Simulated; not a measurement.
## H-GeGe-H chair 4 layers, AA: dipole of the cell against applied field, fitted and tested on a withheld row

System: H-GeGe-H chair 4 layers, AA, 8 H and 8 Ge in the cell. Cell as run: a = 4.048, b = 4.048, c = 36.317 Å, angles 90.0, 90.0, 120.0°, 16 atoms. From the study “4-layer H-GeGe-H chair (AA) in a perpendicular field”.

Method: plane-wave DFT, PBE-D3(BJ), built-in PAW (set soft_1); response to a field along the normal, atoms held; PAW set soft_1. The program's warnings: xc potential rough in thin density. Semilocal functionals give gaps that are too small, and excitons are not included. Spin-orbit coupling is left out.

The table, with one value held back:

| applied field (V/Å) | dipole of the cell (e·Å) |
| --- | --- |
| -0.1 | -0.1156 |
| 0 | 0.0000 |
| 0.1 | 0.1156 |
| 0.2 | ? |
| 0.3 | 0.3539 |

What dipole of the cell should the row at applied field = 0.2 V/Å hold? Fit a suitable law to the other rows.

**Law.** In a weak field the induced dipole is proportional to the field, so the points should lie on a straight line whose intercept is the permanent dipole. In symbols, p = c0 + c1 F, with dipole of the cell in e·Å.

**Fit.** Least squares on 4 rows: the means are 0.075 for F and 0.088475 for the value; the sums about the means are Sxx = 0.0875 and Sxy = 0.102747. So c1 = Sxy/Sxx = 1.17426 and c0 = 0.088475 − c1 × 0.075 = 4.0571e-4.

| applied field (V/Å) | computed | fit | computed − fit |
| --- | --- | --- | --- |
| -0.1 | -0.1156 | -0.11702 | 0.00142 |
| 0 | 0.0000 | 0.00041 | -0.00041 |
| 0.1 | 0.1156 | 0.11783 | -0.00223 |
| 0.3 | 0.3539 | 0.35268 | 0.00122 |

The slope, 1.17 e Å²/V, is the response of the cell; times 14.40 eV Å it is a polarisability volume α of 16.9 Å³. Over the cell's area of 14.19 Å², 4πα/A = 15 Å, which in a slab model is d (1 − 1/ε).

**Prediction.** At applied field = 0.2 V/Å the law predicts 0.23526 e·Å. The computed value is 0.2313 e·Å, 0.00396 below the prediction (1.7 % of it). The row lies between fitted rows, so this is an interpolation. The miss is 2.7 times the rms residual of the fit, 0.00147.

Wall times in the study that this comes from, which may hold more runs than are used here (PBE-D3(BJ), GeH, 16 atoms, k-mesh 12×12×1, cutoff 420 eV), all on 4 threads of Intel Xeon Platinum 8488C (Sapphire Rapids), shared host:

| run | runs | wall time |
| --- | --- | --- |
| SCF, bands and DOS | 1 | 25 s |
| SCF and bands | 4 | 26 to 27 s each |

[Hosts, paths, dates, database ids (printed as entryN), source tags and the programs' standing remarks are cut or masked in the printed files.]

[Maps of the electrostatic potential energy from the program leave out the sawtooth potential of an applied field or a dipole correction, so their vacuum need not be flat; planar profiles and work functions include it.]
